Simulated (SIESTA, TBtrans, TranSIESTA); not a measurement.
# Green-function transport: 7 atomic layers of CdS(001), S-terminated, between Al(100) leads (relaxed at zero bias, lead layers held), part 2 of 4

Which level of theory is enough for the transmission of 7 atomic layers of CdS(001), S-terminated, between Al(100) leads (relaxed at zero bias, lead layers held)? The current runs along the third cell vector; the first and last atoms are layers of the leads.

SIESTA 5.4.2, TranSIESTA 5.4.2 and TBtrans 5.4.2; PBE, numerical atomic orbitals (DZP), PseudoDojo norm-conserving files converted to PSML; other levels are named step by step (the session's first sound run).

So far. Step 2 (Relaxation with the leads held): The path lists 11 of the run's 12 geometries; the energy of the last one is missing from the table. From the first geometry to the last the energy changes by -2.42 eV. Step 3 (The electrode): SIESTA lists orbital radii in bohr. The longest on the lead's atoms, 7.97 bohr, is 4.22 Å, so two such orbitals overlap up to 8.43 Å; the nearest atoms of layers two apart are 10.30 Å apart.

## (4) The junction at zero bias

This step: PBE, numerical atomic orbitals (DZP), PseudoDojo norm-conserving files converted to PSML; open system by non-equilibrium Green functions (TranSIESTA 5.4.2).

System of this step: 7 atomic layers of CdS(001), S-terminated, between Al(100) leads as built, then relaxed. The cell holds 33 atoms: 26 Al, 4 S and 3 Cd. Its edges and angles: a = 4.040 Å, b = 4.040 Å, c = 35.818 Å, α = 90.0°, β = 90.0°, γ = 90.0°. Regions: left electrode layer, 8 atoms (8 Al); scattering region, 17 atoms (10 Al, 4 S and 3 Cd); right electrode layer, 8 atoms (8 Al). The structure's axis is c.

Now the junction itself. A periodic cycle gives a start, then the density is found from Green functions with open boundaries, summed on a complex contour that starts below the deepest valence shell.

DEV.fdf reads:

```
SystemLabel DEV
NumberOfAtoms 33
NumberOfSpecies 3
%block ChemicalSpeciesLabel
  1 13 Al
  2 16 S
  3 48 Cd
%endblock ChemicalSpeciesLabel
LatticeConstant 1.0 Ang
%block LatticeVectors
  4.040000 0.000000 0.000000
  0.000000 4.040000 0.000000
  0.000000 0.000000 35.818251
%endblock LatticeVectors
AtomicCoordinatesFormat Ang
%block AtomicCoordinatesAndAtomicSpecies
  0.000000 0.000000 1.010000 1
  2.020000 2.020000 1.010000 1
  2.020000 0.000000 3.030000 1
  0.000000 2.020000 3.030000 1
  0.000000 0.000000 5.050000 1
  2.020000 2.020000 5.050000 1
  2.020000 0.000000 7.070000 1
  0.000000 2.020000 7.070000 1
  -0.000000 0.000000 8.902680 1
  2.020000 2.020000 8.990512 1
  2.020000 0.000000 10.715690 1
  0.000000 2.020000 10.870223 1
  -0.000000 -0.000000 12.531113 2
  2.020000 -0.000000 14.057623 3
  2.020000 2.020000 15.478435 2
  0.000001 2.020000 16.900902 3
  0.000000 -0.000000 18.323059 2
  2.020000 0.000001 19.750708 3
  2.020000 2.020000 21.288228 2
  2.020000 -0.000000 23.131112 1
  -0.000000 2.020000 22.957394 1
  -0.000000 0.000000 24.873840 1
  2.020000 2.020000 24.961454 1
  2.020000 0.000000 26.823425 1
  -0.000000 2.020000 26.824252 1
  0.000000 0.000000 28.748251 1
  2.020000 2.020000 28.748251 1
  2.020000 0.000000 30.768251 1
  0.000000 2.020000 30.768251 1
  0.000000 0.000000 32.788251 1
  2.020000 2.020000 32.788251 1
  2.020000 0.000000 34.808251 1
  0.000000 2.020000 34.808251 1
%endblock AtomicCoordinatesAndAtomicSpecies
XC.Functional GGA
XC.Authors PBE
PAO.BasisSize DZP
PAO.EnergyShift 0.01 Ry
PAO.SplitNorm 0.15
Mesh.Cutoff 250 Ry
ElectronicTemperature 300 K
Spin non-polarized
MaxSCFIterations 200
SCF.MustConverge true
SCF.DM.Tolerance 0.002
SCF.H.Tolerance 0.03 eV
TS.SCF.DM.Tolerance 0.0001
TS.SCF.H.Tolerance 2.205e-04 Ry
SCF.Mixer.Method Pulay
SCF.Mixer.Weight 0.05
SCF.Mixer.History 10
WriteMullikenPop 1
%block kgrid.MonkhorstPack
  6 0 0 0.0
  0 6 0 0.0
  0 0 2 0.0
%endblock kgrid.MonkhorstPack
%block TS.Elecs
  Left
  Right
%endblock TS.Elecs
%block TS.Elec.Left
  HS ELEC.TSHS
  DM-init bulk
  chemical-potential Left
  semi-inf-direction -A3
  electrode-position 1
  bulk true
  Eta 0.0001 eV
  Out-of-core true
  tbt.Out-of-core false
%endblock TS.Elec.Left
%block TS.Elec.Right
  HS ELEC.TSHS
  DM-init bulk
  chemical-potential Right
  semi-inf-direction +A3
  electrode-position end -1
  bulk true
  Eta 0.0001 eV
  Out-of-core true
  tbt.Out-of-core false
%endblock TS.Elec.Right
%block TS.ChemPots
  Left
  Right
%endblock TS.ChemPots
%block TS.ChemPot.Left
  mu V/2
  contour.eq
    begin
      C-Left
      T-Left
    end
%endblock TS.ChemPot.Left
%block TS.Contour.C-Left
  part circle
  from -130.0 eV + V/2 to -10 kT + V/2
  points 40
  method g-legendre
%endblock TS.Contour.C-Left
%block TS.Contour.T-Left
  part tail
  from prev to inf
  points 10
  method g-fermi
%endblock TS.Contour.T-Left
%block TS.ChemPot.Right
  mu -V/2
  contour.eq
    begin
      C-Right
      T-Right
    end
%endblock TS.ChemPot.Right
%block TS.Contour.C-Right
  part circle
  from -130.0 eV - V/2 to -10 kT - V/2
  points 40
  method g-legendre
%endblock TS.Contour.C-Right
%block TS.Contour.T-Right
  part tail
  from prev to inf
  points 10
  method g-fermi
%endblock TS.Contour.T-Right
TS.Elecs.Neglect.Principal true
TS.Contours.Eq.Pole 2.5 eV
%block TS.Contours.nEq
  neq
%endblock TS.Contours.nEq
%block TS.Contour.nEq.neq
  part line
  from -|V|/2 - 5 kT to |V|/2 + 5 kT
  delta 0.02 eV
  method mid-rule
%endblock TS.Contour.nEq.neq
Diag.ParallelOverK true
SaveElectrostaticPotential true
DM.UseSaveDM true
SolutionMethod transiesta
TS.Voltage 0 eV
TS.SCF.dQ.Converge false
TS.Contours.nEq.Eta 0.005 eV
```

Run with:

```console
$ OMP_NUM_THREADS=1 mpirun -n 4 siesta DEV.fdf > dzp.scf0.out
```

Output:

```text
[set-up: chosen lines alone; mixer, timer, moment and ruler lines and repeats of a warning are left out throughout]
                           *  WELCOME TO SIESTA  *
reinit: Reading from file DEV.fdf
reinit: System Label: DEV
Semicore shell(s) with  8 electrons included in the valence for Cd
# WARNING: This information might be incomplete!
siesta: System type = bulk
initatomlists: Number of atoms, orbitals, and projectors:     33   447   594
redata: Spin configuration                          = none
redata: Mesh Cutoff                                 =   250.0000 Ry
redata: Max. number of SCF Iter                     =      200
Total number of electrons:   162.000000
siesta: k-grid: Number of k-points = 46
Electrode: Left has very few k-points in the semi-infinite direction, at least 20 is recommended.
ts: Voltage                                         =    0.0000 Volts
ts: Electronic temperature                          =  300.000000 K
ts: Solution method                                 =    BTD
ts:           >> Electrodes <<
ts: >> Left
ts:   Semi-infinite direction for electrode         = negative wrt. E3
ts:   Chemical shift                                =    0.000000 eV
ts:   Electronic temperature                        =  300.000000 K
ts:   Bulk H, S in electrode region                 =    T
ts: >> Right
ts:   Semi-infinite direction for electrode         = positive wrt. E3
ts:   Chemical shift                                =    0.000000 eV
ts:   Electronic temperature                        =  300.000000 K
ts:   Bulk H, S in electrode region                 =    T
ts:            >> Residual contour <<
ts:    Number of poles                              =   16
ts:          >> Equilibrium contour <<
 Left principal cell is perfect!
 Right principal cell is perfect!
Attempting to read DM, EDM from TSDE file... Failed...
Attempting to read DM from file... Failed...
transiesta: Initialization run using siesta
InitMesh: MESH = 40 x 40 x 360 = 576000
InitMesh: Mesh cutoff (required, used) =   250.000   270.931 Ry
[...]
iscf     Eharris(eV)        E_KS(eV)     FreeEng(eV)     dDmax    Ef(eV) dHmax(eV)
   scf:    1   -16602.293404   -16995.708030   -16995.739262  1.798906 -4.352805155.280440
   scf:    2   -11466.615924   -15512.520288   -15512.545138  0.799564 -6.839912472.426761
   scf:    3   -17205.447136   -17139.795437   -17139.816814  0.705643 -4.565276  8.931543
   scf:    4   -17141.241392   -17142.150415   -17142.173450  0.049102 -4.569973 24.115789
   scf:    5   -17148.735690   -17145.888908   -17145.912009  0.092686 -4.675028 14.251541
   scf:    6   -17146.717084   -17146.415495   -17146.438477  0.015040 -4.682158 12.017824
   scf:    7   -17148.178253   -17148.015444   -17148.036871  0.106437 -4.747715  8.234370
   scf:    8   -17148.978977   -17148.604764   -17148.625763  0.081393 -4.753122  6.048979
   scf:    9   -17147.978167   -17148.703159   -17148.725222  0.025780 -4.728598  5.934801
   scf:   10   -17148.903151   -17148.918160   -17148.939495  0.018654 -4.791003  0.529848
   scf:   11   -17148.843714   -17148.898678   -17148.920167  0.004026 -4.784734  2.216272
   scf:   12   -17148.939179   -17148.922242   -17148.943340  0.008587 -4.810217  1.152714
[... 141 further cycles ...]
ts-scf:  138   -17667.256582   -17667.209423   -17667.209423  0.003202 -4.868266  0.052356
ts-q:         D        E1        C1        E2        C2         dQ
ts-q:   112.305    21.608     1.912    21.608     2.155 -0.203E-01
ts-scf:  139   -17667.078025   -17667.146693   -17667.146693  0.003060 -4.868266  0.067232
ts-q:   112.305    21.608     1.914    21.608     2.157 -0.172E-01
ts-scf:  140   -17667.215200   -17667.179620   -17667.179620  0.001987 -4.868266  0.077139
ts-q:   112.305    21.608     1.914    21.608     2.159 -0.150E-01
ts-scf:  141   -17667.223329   -17667.200553   -17667.200553  0.001220 -4.868266  0.012240
ts-q:   112.304    21.608     1.913    21.608     2.160 -0.152E-01
ts-scf:  142   -17667.194825   -17667.197763   -17667.197763  0.000665 -4.868266  0.027331
ts-q:   112.303    21.608     1.913    21.608     2.160 -0.161E-01
ts-scf:  143   -17667.178823   -17667.188730   -17667.188730  0.000933 -4.868266  0.002822
ts-q:   112.303    21.608     1.913    21.608     2.160 -0.159E-01
ts-scf:  144   -17667.193991   -17667.191249   -17667.191249  0.000211 -4.868266  0.002201
ts-q:   112.303    21.608     1.913    21.608     2.160 -0.157E-01
ts-scf:  145   -17667.194339   -17667.192710   -17667.192710  0.000249 -4.868266  0.010392
ts-q:   112.303    21.608     1.913    21.608     2.160 -0.158E-01
ts-scf:  146   -17667.191317   -17667.192057   -17667.192057  0.000155 -4.868266  0.004798
ts-q:   112.303    21.608     1.913    21.608     2.161 -0.159E-01
ts-scf:  147   -17667.190212   -17667.191178   -17667.191178  0.000311 -4.868266  0.003578
ts-q:   112.302    21.608     1.913    21.608     2.161 -0.159E-01
ts-scf:  148   -17667.190354   -17667.190781   -17667.190781  0.000204 -4.868266  0.002108
ts-q:   112.302    21.608     1.913    21.608     2.161 -0.160E-01
ts-scf:  149   -17667.189590   -17667.190204   -17667.190204  0.000092 -4.868266  0.001951
SCF Convergence by DM+H criterion
max |DM_out - DM_in|         :     0.0000922632
max |H_out - H_in|      (eV) :     0.0019514453
     Q(TS) - Q(dev)          :    -0.0159647205
SCF cycle converged after 149 iterations
[...]
siesta: E_KS(eV) =           -17151.7369
[...]
Max    0.908773    constrained
[...]
Max    0.908773    constrained
[...]
transiesta: Charge distribution, target =    162.00000
Total charge                  [Q]  :    161.98404
Device                        [D]  :    112.30214
Left                          [E1] :    21.60762
Left                 / device [C1] :     1.91282
Right                         [E2] :    21.60762
Right                / device [C2] :     2.16145
Other                         [O]  :      2.39238
Excess charge                [dQ]  : -1.59647E-02
[...]
siesta: Final energy (eV):
siesta:  Band Struct. =   -3423.245935
siesta:       Kinetic =    6066.476981
siesta:       Hartree =   32655.754605
siesta:         Edftu =       0.000000
siesta:       Eso     =       0.000000
siesta:    Ext. field =       0.000000
siesta:         Exch. =   -2846.880870
siesta:         Corr. =    -250.570659
siesta:     Bulk bias =       0.000000
siesta:   Exch.-corr. =   -3097.451529
siesta:  Ion-electron =  -71971.287033
siesta:       Ion-ion =   19194.770065
siesta:       Ekinion =       0.000000
siesta: D3 dispersion =       0.000000
siesta:         Total =  -17151.736912
ts:         E-dN  =       0.000000
ts:     Band Stru =   -2999.885155
ts:       Kinetic =    5711.495936
ts:      Ion-elec =  -72131.759281
ts:         Total =  -17667.190204
siesta:         Fermi =      -4.868266
[...]
WARNING: BASIS_ENTHALPY and BASIS_HARRIS_ENTHALPY files are deprecated. They will be removed in future releases.
[...]
Job completed
Job completed
```

The job ended after 21 min (4 MPI ranks of Arm Neoverse V2, shared host; peak memory 1.6 GiB).

Numbers from this step:

| Quantity | Value |
| --- | --- |
| orbitals | 447 |
| excess charge of the open region | -0.016 e |

The open region is not held to a fixed charge; it ends 0.016 electron under neutrality, which is small.

## (5) Transmission at zero bias

This step: PBE, numerical atomic orbitals (DZP), PseudoDojo norm-conserving files converted to PSML; open system by non-equilibrium Green functions (TBtrans 5.4.2).

With the Hamiltonian fixed, the transmission follows on an energy grid along the real axis; no further self-consistency is needed.

TBT.fdf reads:

```
TS.Voltage 0 eV
%block TBT.k
  12 0 0 0.0
  0 12 0 0.0
  0 0 1 0.0
%endblock TBT.k
%block TBT.Contour.line
  from -0.62 eV to 0.62 eV
  delta 0.04 eV
  method mid-rule
%endblock TBT.Contour.line
TBT.T.Bulk true
TBT.DOS.Gf true
TBT.T.Eig 0
TBT.Elecs.Eta 0.0001 eV
%include DEV.fdf
```

Run with:

```console
$ OMP_NUM_THREADS=1 mpirun -n 4 tbtrans TBT.fdf > dzp.tbt0.out
```

Output:

```text
[set-up: chosen lines alone; mixer, timer, moment and ruler lines and repeats of a warning are left out throughout]
                           *  WELCOME TO TBtrans  *
reinit: Reading from file TBT.fdf
reinit: System Label: DEV
tbt: Number of transport k-points = 74
tbt: Electronic temperature (reference)             =  300.0000 K
tbt: No applied bias
tbt:           >> Electrodes <<
tbt: >> Left
tbt:   Chemical shift                               =    0.000000 eV
tbt:   Electronic temperature                       =  300.000000 K
tbt:   Electrode self-energy imaginary Eta          =  0.1000E-03 eV
tbt: >> Right
tbt:   Chemical shift                               =    0.000000 eV
tbt:   Electronic temperature                       =  300.000000 K
tbt:   Electrode self-energy imaginary Eta          =  0.1000E-03 eV
ts:              >> TBtrans contour <<
 Left principal cell is perfect!
 Right principal cell is perfect!
Region (17): [A]-device
  [ 9 -- 25 ]
  [ 1 -- 8 ]
  [ 9 -- 14 ]
  [ 26 -- 33 ]
  [ 19 -- 25 ]
Region (4): [TRI] device region
tbt: [memory] sum of electrode and sparse: 21.567 MB
tbt: Estimated file size of DEV.TBT.nc: 3.946 MB
[...]
Currents (ensure entire Fermi function window):
Left -> Right, V [V] / I [A]:  0.00000     V /  0.00000     A
Left -> Right, V [V] / P [W]:  0.00000     V /  0.00000     W
```

Run time: 71 s. Hardware: 4 MPI ranks; peak memory 0.25 GiB.

This step gave:

| Property | Result |
| --- | --- |
| transmission at the Fermi level | 0.04511 |
| open channels of the lead | 3.173 |
| conductance | 0.03873 G₀ |
| conductance per area | 1.84e13 S/m² |

One spin. Table of transmission by energy, zero at the Fermi level:

```
energy (eV)  transmission
     -0.600        0.0259
     -0.560        0.0226
     -0.520        0.0184
     -0.480        0.0242
     -0.440        0.0355
     -0.400        0.0332
     -0.360        0.0318
     -0.320        0.0300
     -0.280        0.0270
     -0.240        0.0238
     -0.200        0.0204
     -0.160        0.0192
     -0.120        0.0263
     -0.080        0.0204
     -0.040        0.0375
      0.000        0.0451
      0.040        0.0422
      0.080        0.0301
      0.120        0.0245
      0.160        0.0418
      0.200        0.0218
      0.240        0.0265
      0.280        0.0501
      0.320        0.0436
      0.360        0.0325
      0.400        0.0341
      0.440        0.0375
      0.480        0.0501
      0.520        0.0521
      0.560        0.0573
      0.600        0.0641
```

At the mean Fermi level; k in fractions of b1, b2. Transmission by k, the first 40 of 74 rows:

```
      k1       k2    weight         t
 -0.4167        0   0.01389  0.002275
 -0.3333        0   0.01389   0.02176
   -0.25        0   0.01389   0.02217
 -0.1667        0   0.01389   0.06234
-0.08333        0   0.01389    0.1496
       0        0  0.006944    0.4579
     0.5        0  0.006944   5.90e-7
 -0.4167  0.08333   0.01389    0.1278
 -0.3333  0.08333   0.01389   0.03372
   -0.25  0.08333   0.01389    0.0132
 -0.1667  0.08333   0.01389    0.5155
-0.08333  0.08333   0.01389    0.1324
       0  0.08333   0.01389    0.1443
 0.08333  0.08333   0.01389    0.1324
  0.1667  0.08333   0.01389    0.5155
    0.25  0.08333   0.01389    0.0132
  0.3333  0.08333   0.01389   0.03372
  0.4167  0.08333   0.01389    0.1278
     0.5  0.08333   0.01389   5.07e-4
 -0.4167   0.1667   0.01389  0.001695
 -0.3333   0.1667   0.01389  0.005279
   -0.25   0.1667   0.01389   0.00643
 -0.1667   0.1667   0.01389   0.00551
-0.08333   0.1667   0.01389    0.2854
       0   0.1667   0.01389   0.06126
 0.08333   0.1667   0.01389    0.2854
  0.1667   0.1667   0.01389   0.00551
    0.25   0.1667   0.01389   0.00643
  0.3333   0.1667   0.01389  0.005279
  0.4167   0.1667   0.01389  0.001695
     0.5   0.1667   0.01389  0.001981
 -0.4167     0.25   0.01389  0.003437
 -0.3333     0.25   0.01389  0.002958
   -0.25     0.25   0.01389  0.005283
 -0.1667     0.25   0.01389  0.006339
-0.08333     0.25   0.01389   0.00344
       0     0.25   0.01389   0.02352
 0.08333     0.25   0.01389   0.00344
  0.1667     0.25   0.01389  0.006339
    0.25     0.25   0.01389  0.005283
```

Mulliken DOS an atom, one spin over height of the atomic layer and energy from the Fermi level.

Ten even steps from '_' (0.01 states/eV) to '@' (0.80 states/eV), each cell a mean:
```
..::..__________..::....
..::..__________..::....
::--....______..::--::::
..::..__________..::::..
..::..__________..::....
::--..__________..::::..
..::..__________..::::..
::--....______....::::..
::--....__..__..++@@@@##
::::..__________--++++==
::--..__________..::::..
::--..__________..::::::
::::..__________..----::
..::..__________..::::::
..::..__________..::::::
..::..__________..::::..
..::..__________..::....
..::..__________..::....
..--....________..::::..
..::..__________..::....
..::..__________..::....
::::..__________..::....
```
Columns: height of the atomic layer (Å) from 8.95 to 26.8 (not evenly spaced); rows upwards: energy from the Fermi level (eV) from -0.6 to 0.6.

One spin. The open channels of the lead by energy, zero at the Fermi level:

energy (eV), open channels of the lead and a bar from the least value:
```
   -0.600       3.06 ###
   -0.560       3.01 
   -0.520       3.01 
   -0.480       3.01 
   -0.440       3.01 
   -0.400       3.06 ###
   -0.360       3.12 #####
   -0.320       3.14 ######
   -0.280       3.14 ######
   -0.240       3.20 #########
   -0.200       3.26 ###########
   -0.160       3.26 ###########
   -0.120       3.26 ###########
   -0.080       3.31 ##############
   -0.040       3.31 ##############
    0.000       3.17 ########
    0.040       3.23 ##########
    0.080       3.23 ##########
    0.120       3.17 ########
    0.160       3.13 ######
    0.200       3.13 ######
    0.240       3.13 ######
    0.280       3.19 ########
    0.320       3.35 ################
    0.360       3.35 ################
    0.400       3.35 ################
    0.440       3.30 #############
    0.480       3.33 ###############
    0.520       3.55 #########################
    0.560       3.55 #########################
    0.600       3.66 ##############################
```

One spin; device region. Table of density of states, device by energy, zero at the Fermi level; read off at these points:

```
energy (eV)  density of states, device (states/eV)
     -0.600                                   2.10
     -0.560                                   2.02
     -0.480                                   1.96
     -0.440                                   2.57
     -0.360                                   1.97
     -0.320                                   2.02
     -0.240                                   2.13
     -0.200                                   2.25
     -0.160                                   2.33
     -0.080                                   2.86
     -0.040                                   2.81
      0.000                                   2.92
      0.040                                   2.48
      0.080                                   2.30
      0.120                                   9.65
      0.160                                   3.53
      0.200                                   2.51
      0.240                                   2.32
      0.320                                   2.71
      0.360                                   2.24
      0.440                                   2.50
      0.480                                   3.25
      0.560                                   2.38
      0.600                                   2.40
```

The conductance is 0.0387 G0. That is a thermal mean; T at the Fermi level itself gives 0.0451 G0, and T(E) is not smooth near it. By hand: With G0 = 2e²/h = 77.48 µS, G = 0.0387 × 77.48 µS = 3.00 µS, a resistance of 333 kΩ a cell. Per area that is a resistance of 0.0544 Ω µm². The largest transmission lies at k = (-0.17, 0.08), 0.52.

(Continued in part 3 of 4.)

[Logs are printed without paths, hosts, clocks, repeated set-up lines and the standing remarks that a program may print on its own settings, such as how far it seeks lower states.]

[Hosts, paths, dates, database ids (printed as entryN), source tags and the programs' standing remarks are cut or masked in the printed files.]

[The hand estimate by Mott's formula is printed only where it lies within 25 % of the full integral.]
